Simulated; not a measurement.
# AlP monolayer: modes against biaxial strain in the plane of the sheet, part 3 of 3

Wanted: the shifts of the zone-centre modes of AlP monolayer with strain.

DFT PBE, scalar-relativistic, plane waves, PAW; PAW set soft_1.

So far, highest optical mode at the zone centre (no LO-TO term) (cm⁻¹): step 4 (modes at rest) 524; step 6 (strain 5 %) 421.

## Step 7: Ground state of a member: biaxial strain of -3 % in the plane of the sheet

The cell takes a biaxial strain of -3 % in the plane of the sheet. The cell is held, and symmetry fixes the atoms.

File input.yaml:

```yaml
crystal:
  lattice:
    - [3.8210205436, 0.0, 0.0]
    - [-1.9105102718, 3.3091008592, 0.0]
    - [0.0, 0.0, 24.4]
  atoms:
    - { symbol: Al, position: [0.3333333333, 0.6666666667, 0.4098360656] }
    - { symbol: P, position: [0.6666666667, 0.3333333333, 0.4098360656] }
  periodic: [true, true, false]
kpoints:
  mp_grid: { grid: [9, 9, 1] }
hamiltonian:
  xc: pbe
  pseudopotentials: { kind: paw, paw: { folder: soft_1 } }
scf:
  occupations: { method: fixed }
output:
  forces: true
  stress: true
  eigenvalues: true
```

Launch:

```sh
$ dft run input.yaml --threads 4 --pin off --max-ram 16384MiB --backend cpu --events-out ev --progress --plain --runs-dir out
```

Numbers of over 12 decimals in the logs are rounded to 6 here.

Log:

```text
[...]
Crystal: 2 atoms, lattice volume = 308.517 Å³
Basis set: ecut = 420 eV, 6009 PW (Γ), exchange–correlation on 54×54×360 points (8 copies of the dense FFT grid, shifted against one another)
Bands: 8, of which v1, the nominal top of the filled ones, is band 4 counted from 1 (3 counted from 0)
Symmetry: 12 space group operations
[...]
k-points: 12 of 81 (time reversal used)
[...]
E sigma→0 (E₀):  -1293.307521 eV
Fermi energy:    -5.363759 eV
[...]
--- 2D stress c σ (N/m, compression-positive) ---
        3.882566      -0.000000       0.000000
       -0.000000       3.882566       0.000000
        0.000000       0.000000       0.000000
  P = ½ c Tr σ = 3.8826 N/m
--- Band table (eV; the first three rows and the last of 12) ---
[...]
° read free of the cell's end (the report's vacuum.weakly_bound_levels)
[key lines of the parts left out:]
SCF converged after 7 iterations
Free energy (F): -1293.307521 eV
```

It took 1 s on 4 threads of Arm Neoverse V2, shared host; peak memory 0.44 GiB; 3.4 s of CPU time.

Numbers from this step:

```yaml
gap_on_the_k_mesh: 2.603 eV
area_per_atom: 6.322 Å²
```

The forces vanish by symmetry.

## Step 8: Zone-centre modes of the member: biaxial strain of -3 % in the plane of the sheet

The zone-centre modes follow for biaxial strain of -3 % in the plane of the sheet.

input.yaml: that of step 7 with these lines changed.

```diff
@@ -17,4 +17,4 @@
 output:
-  forces: true
-  stress: true
   eigenvalues: true
+phonons:
+  method: dfpt
```

Log:

```text
[...]
Crystal: 2 atoms, lattice volume = 308.517 Å³
Basis set: ecut = 420 eV, 6009 PW (Γ), exchange–correlation on 54×54×360 points (8 copies of the dense FFT grid, shifted against one another)
Bands: 8, of which v1, the nominal top of the filled ones, is band 4 counted from 1 (3 counted from 0)
Symmetry: 12 space group operations
[...]
E sigma→0 (E₀):  -1293.307521 eV
Fermi energy:    -5.363898 eV
[...]
--- Band table (eV; the first three rows and the last of 25) ---
[...]
° read free of the cell's end (the report's vacuum.weakly_bound_levels)
[...]
ASR residual: 1.287e-4 → 0.000e0 eV/Å²; symmetrization residual: 2.941e-6 eV/Å²
[...]
ASR residual per site (eV/Å²): 1.56e-5 1.29e-4
  Γ frequencies (cm⁻¹): -104.91 0.00 0.00 0.00 593.78 593.78
[...]
[key lines of the parts left out:]
SCF converged after 9 iterations
Free energy (F): -1293.307521 eV
```

Wall time 7 s (4 threads); peak memory 0.7 GiB.

This step gave:

```yaml
sum_rule_residual_before_enforcement: 1.29e-4 eV/Å²
highest_optical_mode_at_the_zone_centre_no_lo_to_term: 593.8 cm⁻¹
lowest_optical_zone_centre_mode: -104.9 cm⁻¹
```

Without the LO-TO term. Patterns of degenerate modes are one choice out of their space. The modes at Γ (shares of kinetic energy by element, %) (negative means imaginary):

```
mode  frequency (cm⁻¹)  symmetry  Al %  P %
   1            -104.9      A2''    53   47
   2               0.0  acoustic    47   53
   3               0.0  acoustic    47   53
   4               0.0  acoustic    47   53
   5             593.8        E'    53   47
   6             593.8        E'    53   47
```

Displacements in mode 1 (-104.9 cm⁻¹), the largest set to 1:
```
Al1  0.00  0.00  1.00
P2   0.00  0.00 -0.87
```

Displacements in mode 5 (593.8 cm⁻¹), the largest set to 1:
```
Al1  1.00  0.00  0.00
P2  -0.87  0.00  0.00
```

The lowest optical mode is imaginary, 104.9i cm⁻¹, so the energy falls along it, and the highest lies at 593.8 cm⁻¹.

For the highest optical mode at the zone centre (no LO-TO term), step 4 gave 524 cm⁻¹; this run, with strain -3 %, gives 594 cm⁻¹ (+13 %).

## Step 9: All members side by side

The members are set side by side, also those not shown above.

Energies are extrapolated to zero smearing, and E0 is that at rest; imaginary frequencies occur in the series; the cell is clamped and the atoms are relaxed. State of the crystal along the series:

```
strain (%)  E - E0 (meV/atom)  gap on mesh (eV)
        -3              45.21             2.603
        -2              19.46             2.522
        -1              4.706              2.44
         0                  0             2.319
         1              4.443             2.093
         2               17.2             1.867
         3              37.49             1.643
         4              64.58             1.421
         5              97.79             1.203
```

Optical modes are counted from below at rest and tracked from member to member by their patterns, and modes that stay within 0.3 cm⁻¹ of each other stand once; labels, where given, are those at rest; imaginary frequencies occur in the series; the cell is clamped and the atoms are relaxed. Optical modes along the series:

```
strain (%)  optical mode 1 A2'' (cm⁻¹)  optical mode 2 E' (cm⁻¹)
        -3                      -104.9                     593.8
        -2                      -74.39                     569.7
        -1                       -29.7                     546.4
         0                       54.95                     523.8
         1                       78.95                       502
         2                       93.91                     480.7
         3                       104.1                     460.1
         4                         111                     440.1
         5                       115.4                     420.7
```

Value and slope at zero strain of a cubic (a lower polynomial where under five rows exist) through the rows within 2 % of rest. Slopes at rest:

```
             mode  frequency (cm⁻¹)  shift per percent of strain (cm⁻¹)
optical mode 2 E'             523.8                              -22.22
```

## Step 10: Outcome

- members: 9
- highest optical mode at the zone centre (no LO-TO term), at rest: 523.8 cm⁻¹
- optical mode 2 E', shift per percent: -22.22 cm⁻¹

**Reading.** The fastest shift in the table of slopes is -22.2 cm⁻¹ for each percent (optical mode 2 E'). A mode is imaginary at strain (%) -3, -2 and -1, where this structure is not a minimum. These are harmonic frequencies at zero temperature: anharmonic shifts, linewidths and thermal expansion are left out. The starting cell was built on a prototype and not taken from a measurement. Only the zone centre was solved, so an instability at another wavevector cannot show here. In a sheet the LO-TO splitting vanishes at the zone centre, so no such term is missing here.

[Logs are printed without paths, hosts, clocks, repeated set-up lines and the standing remarks that a program may print on its own settings, such as how far it seeks lower states.]

[Hosts, paths, dates, database ids (printed as entryN), source tags and the programs' standing remarks are cut or masked in the printed files.]
